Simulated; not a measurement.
## W(100) + 4 layers Nb(100) / 4.0 Å vacuum / W(100) under bias

The cell holds 34 atoms: 30 W and 4 Nb. Its edges and angles: a = 3.165 Å, b = 3.165 Å, c = 69.413 Å, α = 90.0°, β = 90.0°, γ = 90.0°. It derives from W and Nb. Regions: left lead, 19 atoms (15 W and 4 Nb); right lead, 15 atoms (15 W). Vacuum lies along c.

| Property | Result |
| --- | --- |
| method | plane-wave DFT, PBE, PAW files; density and current solved under bias between two reservoirs (Landauer), atoms on ideal sites; PAW set soft_1 (and 1 further level or step) |
| program | unnamed code |
| settings of one run | cutoff 420 eV, 6×6×1 k-mesh, Fermi-Dirac occupations, smearing width 0.1 eV, lead face W(100), overlayer Nb(100), overlayer layers 4, gap 4 A, plane to plane, PAW set soft 1 |
| cost | 1 run, 47 min in all on 4 threads of Arm Neoverse V1, shared host (the runs of this entry) |
| notes | The program’s warnings: xc potential rough in thin density. Spin-orbit coupling is left out, which matters for W. |
| conductance at 0 V | 1.0e14 S/m² |
| current density at -1 V | -1.09e14 A/m² |
| current density at -0.5 V | -5.21e13 A/m² |
| current density at 0.5 V | 5.42e13 A/m² |
| current density at 1 V | 9.53e13 A/m² |
| voltage drop at 1 V | 0.892 V |

The junction passes 9.5e13 A/m² at 1 V and has a conductance of 1.0e14 S/m² at 0 V. With 0.13 G0 per surface cell the junction lies between tunnelling and contact.

[Hosts, paths, dates, database ids (printed as entryN), source tags and the programs' standing remarks are cut or masked in the printed files.]
